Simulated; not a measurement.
# Stack of 1T-SrBr2 under Bi2Se3 quintuple layer, upper layer turned by 180° in a perpendicular field, part 2 of 4

Aim: how the stack of 1T-SrBr2 under Bi2Se3 quintuple layer, upper layer turned by 180° screens a field along its normal, and what the field does to its bands. A positive field points along +c.

Plane-wave DFT, PBE-D3(BJ), built-in PAW (the session's first sound run).

So far. Step 2 (Relaxing the slab): The lattice constant a goes from 4.224 to 4.227 Å.

**3. Atoms held, field 0, start network**

A sawtooth potential applies the field, turning back in the middle of the vacuum. With the dipole correction the typed value is the field outside the slab. The induced dipole is small, so the SCF threshold is tight.

The cell differs from the one that the last finished run ended in (c 59.036 → 31.260 Å).

The input, input.yaml:

```yaml
crystal:
  lattice:
    - [4.2274875507, 0.0, 0.0]
    - [-2.1137437754, 3.6611116131, 0.0]
    - [0.0, 0.0, 31.2602578565]
  atoms:
    - { symbol: Br, position: [0.6666666667, 0.3333333333, 0.2879054946] }
    - { symbol: Sr, position: [0.0, 0.0, 0.343871913] }
    - { symbol: Br, position: [0.3333333333, 0.6666666667, 0.3994962735] }
    - { symbol: Se, position: [0.0, 0.0, 0.4934128648] }
    - { symbol: Bi, position: [0.6666666667, 0.3333333333, 0.5420467356] }
    - { symbol: Se, position: [0.3333333333, 0.6666666667, 0.6026142494] }
    - { symbol: Bi, position: [0.0, 0.0, 0.6632437781] }
    - { symbol: Se, position: [0.6666666667, 0.3333333333, 0.7120945054] }
kpoints:
  mp_grid: { grid: [12, 12, 1] }
  band_path:
    path: [[0, 0, 0], [0.5, 0, 0], [0.33333333, 0.33333333, 0], [0, 0, 0]]
    npoints: 16
hamiltonian:
  xc: pbe
  dispersion: d3bj
scf:
  occupations: { method: fermi_dirac, width: 0.05 }
  convergence: { dr2_threshold: 1.0e-10 }
efield:
  axis: 3
  dipole_correction: true
  ramp_position: 0.97
  ramp_width: 0.06
  amplitude: 0
output:
  dos: { projected: true, e_range: [-6, 5] }
  bader: true
  write_potential: true
  write_density: true
  volumetric_format: npy
  elf: true
```

Command:

```
dft run input.yaml --threads 4 --pin off --max-ram 12288MiB --backend cpu --events-out ev --progress --plain --runs-dir out
```

Numbers of over 12 decimals in the logs are rounded to 6 here.

The program printed:

```text
[...]
Crystal: 8 atoms, lattice volume = 483.825 Å³
Basis set: ecut = 420 eV, 9435 PW (Γ)
Bands: 62, of which v1, the nominal top of the filled ones, is band 51 counted from 1 (50 counted from 0)
Symmetry: 6 space group operations
[...]
k-points: 19 of 144 (time reversal used)
[...]
SCF iter   1: F=—  HF=-50321.342686 eV  |F-HF|=—  |Δ(HF+E_count)|=         —  Δρ=8.27e-4  dr2=2.39e-2  ethr=1.77e-3  p=0.019 e·Å  D=7.22e-3 V/Å  ΔV_dip=-0.23 eV  dr2_dipole=8.81e-3  V_vac-E_F(+/−)=5.64/5.87 eV  ⟨swp⟩=11.9  Hψ=6342  notcnv=0  defer=24
efield: sawtooth ramp at fractional position 0.9700 (set: `efield.ramp_position`, or a place that a band, a saddle search or an elastic batch's reference lends), width 0.0600; the density the first Hamiltonian is built on has a dipole p = 0.019 e·Å; the dipole correction subtracts the counter field D = 7.22e-3 V/Å, which shifts the + side's vacuum level by -0.23 eV against the − side's; the planar-averaged density in the ramp window peaks in size at 9.3e-6 e/Å³
[...]
SCF iter   2: F=—  HF=-50321.347160 eV  |F-HF|=—  |Δ(HF+E_count)|=   4.47e-3  Δρ=1.09e-3  dr2=7.85e-2  ethr=2.35e-5  p=-0.026 e·Å  D=-9.90e-3 V/Å  ΔV_dip=0.31 eV  dr2_dipole=2.32e-2  V_vac-E_F(+/−)=5.72/5.41 eV  ⟨swp⟩=2.7  Hψ=2273  notcnv=0  defer=72
[...]
SCF iter  12: F=-50321.341127 eV  HF=-50321.341127 eV  |F-HF|=6.55e-11  |Δ(HF+E_count)|=  1.67e-10  Δρ=4.86e-8  dr2=3.81e-11  ethr=1.00e-12  p=-0.007 e·Å  D=-2.66e-3 V/Å  ΔV_dip=0.08 eV  dr2_dipole=1.10e-12  V_vac-E_F(+/−)=5.62/5.53 eV  ⟨swp⟩=12.9  Hψ=4799  notcnv=0
SCF 1 converged in 12 iterations: F = -50321.341127 eV  dr2 = 3.81e-11
[...]
NSCF: frozen V_eff on 49 k-points
efield: sawtooth ramp at fractional position 0.9700 (kept from the solve that this one continues, or follows in the run), width 0.0600; the density the first Hamiltonian is built on has a dipole p = -0.007 e·Å; the dipole correction subtracts the counter field D = -2.66e-3 V/Å, which shifts the + side's vacuum level by +0.08 eV against the − side's; the planar-averaged density in the ramp window peaks in size at 4.5e-6 e/Å³
[...]
SCF converged after 12 iterations
Free energy (F): -50321.341127 eV
[...]
Internal energy: -50321.341081 eV  (E = F + TS)
E sigma→0 (E₀):  -50321.341104 eV
Entropy (-TS):   -0.000046 eV (-0.006 meV/atom)
Fermi energy:    0.785262 eV
Dipole field:    D = -0.002658 V/Å  (p = -0.007108 e·Å, saw-weighted, corrected)
Work function:   Φ+ = 5.6156 eV   Φ− = 5.5325 eV
Levels:          The Fermi level and band energies are counted from a zero that moves with the ramp; work functions are not
[...]
--- Band table (eV; the first three rows and the last of 19) ---
  k-point 0: bands = [... 47 lower, -0.3793, -0.3793, -0.2061, 0.0163, 1.0625, 2.3966, 2.3966, 2.8406, ... 7 higher]
  k-point 1: bands = [... 47 lower, -0.6265, -0.3299, 0.0326, 0.2003, 1.4986, 2.1245, 2.5128, 3.1961, ... 7 higher]
  k-point 2: bands = [... 47 lower, -0.6016, -0.2886, -0.0255, 0.2939, 1.8353, 2.7506, 2.7784, 3.0479, ... 7 higher]
  k-point 18: bands = [... 47 lower, -1.5920, -0.7358, 0.0809, 0.0889, 2.9507, 3.4906, 3.4978, 4.8485, ... 7 higher]
--- Bader charges: 8 sites ---
  site symbol  charge [e]  shift [e]
     0     Br     -0.7524     0.0000
     1     Sr      1.5033     0.0000
     2     Br     -0.7531     0.0000
     3     Se     -0.6198     0.0000
     4     Bi      1.0441     0.0000
     5     Se     -0.8438     0.0000
     6     Bi      1.0467     0.0000
     7     Se     -0.6249     0.0000
  estimated error of the sums over rays = 4.4e-4 e
```

It took 45 s on 4 threads of Intel Xeon Platinum 8488C (Sapphire Rapids), shared host; peak memory 1.6 GiB.

The column dr2 measures how far the density is from self-consistency, as an energy; F and HF (Harris–Foulkes) agree once it is small.

Numbers from this step:

* dipole along the normal: -0.007108 e·Å
* gap along the path: 0.7170 eV
* smallest direct gap along the path: 1.046 eV
* step between the vacuum levels: 0.08310 eV
* ionisation energy, upper face: 6.055 eV
* electron affinity, upper face: 5.338 eV
* ionisation energy, lower face: 5.972 eV
* gap, the smaller of path and mesh: 0.7155 eV

Running mean over a fixed 2.7 Å (it still follows the layers) of the planar mean; the ramp of the sawtooth is left out. Electron's electrostatic potential energy less the Fermi level against z:

| z (Å) | electron's electrostatic potential energy less the Fermi level (eV) |
| --- | --- |
| 3.5 | 5.53 |
| 4.0 | 5.53 |
| 4.5 | 5.53 |
| 5.0 | 5.53 |
| 5.5 | 5.53 |
| 6.0 | 5.51 |
| 6.5 | 5.42 |
| 7.0 | 4.94 |
| 7.5 | 3.32 |
| 8.0 | 1.17 |
| 8.5 | -0.403 |
| 9.0 | -2.23 |
| 9.5 | -5.29 |
| 10.0 | -6.95 |
| 10.5 | -6.38 |
| 11.0 | -6.40 |
| 11.5 | -6.99 |
| 12.0 | -5.34 |
| 12.5 | -2.30 |
| 13.0 | -0.604 |
| 13.5 | 0.391 |
| 14.0 | 1.43 |
| 14.5 | 1.65 |
| 15.0 | 0.306 |
| 15.5 | -2.27 |
| 16.0 | -4.85 |
| 16.5 | -5.64 |
| 17.0 | -5.59 |
| 17.5 | -5.26 |
| 18.0 | -4.26 |
| 18.5 | -2.42 |
| 19.0 | -1.94 |
| 19.5 | -3.64 |
| 20.0 | -5.00 |
| 20.5 | -5.49 |
| 21.0 | -5.61 |
| 21.5 | -5.31 |
| 22.0 | -3.27 |
| 22.5 | -0.390 |
| 23.0 | 1.69 |
| 23.5 | 3.20 |
| 24.0 | 4.42 |
| 24.5 | 5.28 |
| 25.0 | 5.54 |
| 25.5 | 5.60 |
| 26.0 | 5.61 |
| 26.5 | 5.61 |
| 27.0 | 5.62 |
| 27.5 | 5.62 |
| 28.0 | 5.62 |

The density of states has structure finer than the step of the table below, so its rows give means over 0.25 eV, whole bins alone (the curve runs from -6 to 2.27 eV). Peaks (eV: height): -3.380: 15.2, -2.940: 21.0, -2.800: 17.1, -2.550: 19.7, -1.290: 17.5, -1.180: 13.8, -0.680: 15.2.

The density of states by energy, zero at the Fermi level of the run, which the smearing sets inside the gap; means over each step:

| energy (eV) | density of states (states/eV a cell) |
| --- | --- |
| -5.25 | 0 |
| -5.00 | 0.0980 |
| -4.75 | 2.09 |
| -4.50 | 1.77 |
| -4.25 | 1.97 |
| -4.00 | 3.27 |
| -3.75 | 7.19 |
| -3.50 | 8.90 |
| -3.25 | 10.2 |
| -3.00 | 12.2 |
| -2.75 | 13.2 |
| -2.50 | 15.3 |
| -2.25 | 8.45 |
| -2.00 | 5.04 |
| -1.75 | 2.59 |
| -1.50 | 2.83 |
| -1.25 | 9.18 |
| -1.00 | 4.08 |
| -0.75 | 7.25 |
| -0.50 | 4.17 |
| -0.25 | 0 |
| 0.00 | 0 |
| 0.25 | 0.00867 |
| 0.50 | 0.0976 |
| 0.75 | 0.225 |
| 1.00 | 0.427 |
| 1.25 | 1.67 |
| 1.50 | 2.73 |
| 1.75 | 2.61 |
| 2.00 | 3.90 |

Projected DOS per atom over height of the atomic layer and energy from the Fermi level. Layers: Br Sr Br Se Bi Se Bi Se from below.

Ten even steps from '_' (0.00 states/eV) to '@' (5.22 states/eV), each cell a mean:
```
______..::__::..
________..__..__
________..__..__
________________
________________
________________
________________
______::__::__::
______::__::__::
______--__==__--
______..______..
..__..::......::
%%__**::......::
@@__%%..........
++__++....::....
--__==..........
..__..__....____
__________..____
__________..____
________________
________________
________________
```
Columns: height of the atomic layer (Å) from 9 to 22.3 (not evenly spaced); rows upwards: energy from the Fermi level (eV) from -5.96 to 2.23.

The electronic bands at the labelled points (eV, zero at the Fermi level of the run, which the smearing sets inside the gap):

| point | band 48 | band 49 | band 50 | band 51 | band 52 | band 53 | band 54 | band 55 |
| --- | --- | --- | --- | --- | --- | --- | --- | --- |
| Γ | -1.16 | -1.16 | -0.99 | -0.77 | 0.28 | 1.61 | 1.61 | 2.06 |
| halfway | -1.42 | -1.27 | -1.10 | -0.46 | 1.23 | 2.24 | 2.32 | 2.80 |
| M | -1.99 | -1.25 | -1.21 | -0.91 | 1.27 | 2.45 | 2.58 | 2.89 |
| halfway | -2.39 | -1.30 | -1.00 | -0.64 | 2.04 | 2.10 | 2.78 | 3.28 |
| K | -2.38 | -1.52 | -0.70 | -0.70 | 2.17 | 2.71 | 2.71 | 4.06 |
| halfway | -1.82 | -1.14 | -0.72 | -0.58 | 1.63 | 2.07 | 2.46 | 2.84 |
| Γ | -1.16 | -1.16 | -0.99 | -0.77 | 0.28 | 1.61 | 1.61 | 2.06 |

ELF in the ca plane at fractional y = 0.333, with atoms of Br and Bi and Se within 0.2 Å of it. It is the smooth field of the valence electrons, not physical close to the nuclei.

Values, 6 rows by 16 columns, each cell a mean:
```
0.02 0.28 0.76 0.82 0.39 0.06 0.28 0.15 0.07 0.28 0.34 0.39 0.25 0.19 0.14 0.53
0.04 0.45 0.76 0.34 0.71 0.08 0.02 0.01 0.01 0.14 0.32 0.27 0.30 0.04 0.15 0.66
0.04 0.43 0.80 0.52 0.67 0.07 0.06 0.03 0.02 0.14 0.34 0.31 0.28 0.06 0.13 0.66
0.01 0.21 0.66 0.75 0.26 0.07 0.41 0.25 0.10 0.37 0.33 0.33 0.29 0.29 0.16 0.43
0.00 0.02 0.11 0.14 0.11 0.16 0.66 0.48 0.20 0.65 0.42 0.14 0.53 0.53 0.29 0.26
0.00 0.04 0.23 0.29 0.11 0.14 0.63 0.44 0.19 0.61 0.39 0.16 0.48 0.49 0.27 0.28
```
Columns run along c (16.0 Å, from fractional 0.19 to 0.70 of the cell), rows up along a (4.2 Å). Atoms in or near the plane, at fractional coordinates: Br at (0.29, 0.67), Bi at (0.54, 0.67).

Electrostatic potential energy in the ca plane at fractional y = 0.333, with atoms of Br and Bi and Se within 0.2 Å of it. With pseudopotentials it is smooth inside the atoms' cores, unlike the true potential.

Values in eV, 6 rows by 16 columns, each cell a mean:
```
  6   6   0 -11   1   2   4   6   6   3 -10 -18   1   4   3   0
  6   6 -24 -58  -3   4   5   6   6   2 -40 -58  -4   5   4  -8
  6   6 -18 -50  -1   3   5   6   6   2 -33 -51  -3   5   4  -7
  6   6   3  -1   1   1   4   5   6   4  -3  -7   2   4   2   1
  6   6   6   4  -2  -2   1   4   5   2   3   3   2   1  -2  -1
  6   6   6   3  -1  -1   2   4   5   2   2   2   3   2  -1  -1
```
Columns run along c (16.0 Å, from fractional 0.19 to 0.70 of the cell; values clipped at the 3rd and 97th percentile), rows up along a (4.2 Å). Atoms in or near the plane, at fractional coordinates: Br at (0.29, 0.67), Bi at (0.54, 0.67).

Valence density in the ca plane at fractional y = 0.333, with atoms of Br and Bi and Se within 0.2 Å of it. It is the smooth field of the valence electrons, not physical close to the nuclei.

Ten steps, logarithmic in the rise over the least value, from '0' (0.0 e/Å³) to '9' (7.5 e/Å³), each cell a mean:
```
00000013343211111111100011223343322111111223
00000135555421000000000001124677532111011234
00000245555531000000000000136899742100001246
00001255435531000000000000136999852100001247
00000245555431000000000000135898742100001246
00000134555321000110000001124566432111111234
00000012333211111111100011222333222221112223
00000001111111222222110112222221122222222222
00000000000112222333211112332211122333233322
00000000001112222333210112332211122333223322
00000001121111112222110112222222122222222222
```
Columns run along c (16.0 Å, from fractional 0.19 to 0.70 of the cell), rows up along a (4.2 Å). Atoms in or near the plane, at fractional coordinates: Br at (0.29, 0.67), Bi at (0.54, 0.67).

The gap is 0.72 eV, with the valence edge 6.06 eV and the conduction edge 5.34 eV under the upper vacuum level. Spin-orbit coupling, left out in this run, matters for the bands of elements this heavy.

**4. Single point, field 0.1 V/Å**

Changes to input.yaml since step 3:

```diff
@@ -28,8 +28,6 @@
   dipole_correction: true
-  ramp_position: 0.97
-  ramp_width: 0.06
-  amplitude: 0
+  ramp_position: 0.9648
+  ramp_width: 0.0704
+  amplitude: 0.1
 output:
-  dos: { projected: true, e_range: [-6, 5] }
-  bader: true
   write_potential: true
@@ -37,2 +35 @@
   volumetric_format: npy
-  elf: true
```

The program printed:

```text
[...]
Crystal: 8 atoms, lattice volume = 483.825 Å³
Basis set: ecut = 420 eV, 9435 PW (Γ)
Bands: 62, of which v1, the nominal top of the filled ones, is band 51 counted from 1 (50 counted from 0)
Symmetry: 6 space group operations
[...]
k-points: 19 of 144 (time reversal used)
[...]
k-point 0: bands = [... 47 lower, -0.3001, -0.3001, -0.1143, 0.0735, 1.1404, 2.4747, 2.4747, 2.9185, ... 7 higher]
  k-point 1: bands = [... 47 lower, -0.5529, -0.2509, 0.1107, 0.2732, 1.5767, 2.2026, 2.5910, 3.2731, ... 7 higher]
  k-point 2: bands = [... 47 lower, -0.5312, -0.2100, 0.0513, 0.3717, 1.9136, 2.8289, 2.8565, 3.1258, ... 7 higher]
  k-point 18: bands = [... 47 lower, -1.5441, -0.6608, 0.1585, 0.1672, 3.0287, 3.5652, 3.5788, 4.8677, ... 7 higher]
[key lines of the parts left out:]
SCF converged after 16 iterations
Free energy (F): -50321.346051 eV
Fermi energy:    0.863339 eV
Dipole field:    D = 0.039482 V/Å  (p = 0.105566 e·Å, saw-weighted, corrected)
```

Wall time 35 s (4 threads); peak memory 1.4 GiB; 2.3 min of CPU time.

The dipole is 0.106 e·Å, 0.113 e·Å from its value without field, and the gap 0.715 eV.

**5. Atoms held, field -0.1 V/Å**

Changes to input.yaml since step 4:

```diff
@@ -30,3 +30,3 @@
   ramp_width: 0.0704
-  amplitude: 0.1
+  amplitude: -0.1
 output:
```

The program printed:

```text
[...]
Crystal: 8 atoms, lattice volume = 483.825 Å³
Basis set: ecut = 420 eV, 9435 PW (Γ)
Bands: 62, of which v1, the nominal top of the filled ones, is band 51 counted from 1 (50 counted from 0)
Symmetry: 6 space group operations
[...]
k-points: 19 of 144 (time reversal used)
[...]
k-point 0: bands = [... 47 lower, -0.4587, -0.4587, -0.3009, -0.0382, 0.9841, 2.3178, 2.3178, 2.7620, ... 7 higher]
  k-point 1: bands = [... 47 lower, -0.6991, -0.4091, -0.0483, 0.1304, 1.4197, 2.0458, 2.4340, 3.1180, ... 7 higher]
  k-point 2: bands = [... 47 lower, -0.6706, -0.3676, -0.1032, 0.2166, 1.7564, 2.6713, 2.6995, 2.9694, ... 7 higher]
  k-point 18: bands = [... 47 lower, -1.6265, -0.8107, 0.0028, 0.0102, 2.8717, 3.4151, 3.4158, 4.7985, ... 7 higher]
[key lines of the parts left out:]
SCF converged after 15 iterations
Free energy (F): -50321.347473 eV
Fermi energy:    0.706971 eV
Dipole field:    D = -0.044815 V/Å  (p = -0.119827 e·Å, saw-weighted, corrected)
```

Wall time 34 s (4 threads); peak memory 1.4 GiB.

The dipole is -0.120 e·Å, -0.113 e·Å from its value without field, and the gap 0.716 eV.

**6. Atoms held, field 0.2 V/Å**

Changes to input.yaml since step 5:

```diff
@@ -30,3 +30,3 @@
   ramp_width: 0.0704
-  amplitude: -0.1
+  amplitude: 0.2
 output:
```

The program printed:

```text
[...]
Crystal: 8 atoms, lattice volume = 483.825 Å³
Basis set: ecut = 420 eV, 9435 PW (Γ)
Bands: 62, of which v1, the nominal top of the filled ones, is band 51 counted from 1 (50 counted from 0)
Symmetry: 6 space group operations
[...]
k-points: 19 of 144 (time reversal used)
[...]
k-point 0: bands = [... 47 lower, -0.2211, -0.2211, -0.0269, 0.1348, 1.2177, 2.5520, 2.5520, 2.9956, ... 7 higher]
  k-point 1: bands = [... 47 lower, -0.4788, -0.1724, 0.1858, 0.3488, 1.6541, 2.2799, 2.6683, 3.3487, ... 7 higher]
  k-point 2: bands = [... 47 lower, -0.4599, -0.1319, 0.1271, 0.4498, 1.9910, 2.9060, 2.9338, 3.2030, ... 7 higher]
  k-point 18: bands = [... 47 lower, -1.4890, -0.5860, 0.2356, 0.2450, 3.1058, 3.6387, 3.6590, 4.8450, ... 7 higher]
[key lines of the parts left out:]
SCF converged after 15 iterations
Free energy (F): -50321.362240 eV
Fermi energy:    0.941105 eV
Dipole field:    D = 0.081616 V/Å  (p = 0.218224 e·Å, saw-weighted, corrected)
```

Wall time 33 s (4 threads); peak memory 1.4 GiB; 2.2 min of CPU time.

The dipole is 0.218 e·Å, 0.225 e·Å from its value without field, and the gap 0.714 eV.

**7. Single point, field -0.2 V/Å**

Changes to input.yaml since step 6:

```diff
@@ -30,3 +30,3 @@
   ramp_width: 0.0704
-  amplitude: 0.2
+  amplitude: -0.2
 output:
```

The program printed:

```text
[...]
Crystal: 8 atoms, lattice volume = 483.825 Å³
Basis set: ecut = 420 eV, 9435 PW (Γ)
Bands: 62, of which v1, the nominal top of the filled ones, is band 51 counted from 1 (50 counted from 0)
Symmetry: 6 space group operations
[...]
k-points: 19 of 144 (time reversal used)
[...]
k-point 0: bands = [... 47 lower, -0.5382, -0.5382, -0.3975, -0.0905, 0.9052, 2.2383, 2.2383, 2.6828, ... 7 higher]
  k-point 1: bands = [... 47 lower, -0.7699, -0.4885, -0.1314, 0.0631, 1.3403, 1.9664, 2.3545, 3.0391, ... 7 higher]
  k-point 2: bands = [... 47 lower, -0.7368, -0.4469, -0.1817, 0.1398, 1.6767, 2.5911, 2.6200, 2.8903, ... 7 higher]
  k-point 18: bands = [... 47 lower, -1.6372, -0.8854, -0.0757, -0.0688, 2.7920, 3.3332, 3.3389, 4.7338, ... 7 higher]
[key lines of the parts left out:]
SCF converged after 15 iterations
Free energy (F): -50321.365095 eV
Fermi energy:    0.628560 eV
Dipole field:    D = -0.086995 V/Å  (p = -0.232606 e·Å, saw-weighted, corrected)
```

It took 33 s on 4 threads; peak memory 1.4 GiB.

The dipole is -0.233 e·Å, -0.225 e·Å from its value without field, and the gap 0.715 eV.

**8. Single point, field 0.35 V/Å**

Changes to input.yaml since step 7:

```diff
@@ -28,6 +28,8 @@
   dipole_correction: true
-  ramp_position: 0.9648
-  ramp_width: 0.0704
-  amplitude: -0.2
+  ramp_position: 0.9461
+  ramp_width: 0.1079
+  amplitude: 0.35
 output:
+  dos: { projected: true, e_range: [-6, 5] }
+  bader: true
   write_potential: true
@@ -35 +37,2 @@
   volumetric_format: npy
+  elf: true
```

The program printed:

```text
[...]
Crystal: 8 atoms, lattice volume = 483.825 Å³
Basis set: ecut = 420 eV, 9435 PW (Γ)
Bands: 62, of which v1, the nominal top of the filled ones, is band 51 counted from 1 (50 counted from 0)
Symmetry: 6 space group operations
[...]
k-points: 19 of 144 (time reversal used)
[...]
--- Bader charges: 8 sites ---
  site symbol  charge [e]  shift [e]
     0     Br     -0.7635     0.0000
     1     Sr      1.5029     0.0000
     2     Br     -0.7492     0.0000
     3     Se     -0.6405     0.0000
     4     Bi      1.0483     0.0000
     5     Se     -0.8436     0.0000
     6     Bi      1.0424     0.0000
     7     Se     -0.5969     0.0000
  estimated error of the sums over rays = 4.4e-4 e
[key lines of the parts left out:]
SCF converged after 15 iterations
Free energy (F): -50321.407646 eV
Fermi energy:    1.056649 eV
Dipole field:    D = 0.144820 V/Å  (p = 0.387217 e·Å, saw-weighted, corrected)
```

Wall time 42 s (4 threads); peak memory 1.6 GiB; 2.7 min of CPU time.

The dipole is 0.387 e·Å, 0.394 e·Å from its value without field, and the gap 0.711 eV.

(Continued in part 3 of 4.)

[Logs are printed without paths, hosts, clocks, repeated set-up lines and the standing remarks that a program may print on its own settings, such as how far it seeks lower states.]

[Hosts, paths, dates, database ids (printed as entryN), source tags and the programs' standing remarks are cut or masked in the printed files.]

[Maps of the electrostatic potential energy from the program leave out the sawtooth potential of an applied field or a dipole correction, so their vacuum need not be flat; planar profiles and work functions include it.]

[The density of states shown here was stored with 400 of the rows of the run's finer table, so its peaks can read low, often by over a quarter, or be missed, and its means over a window can be off by a tenth or more.]
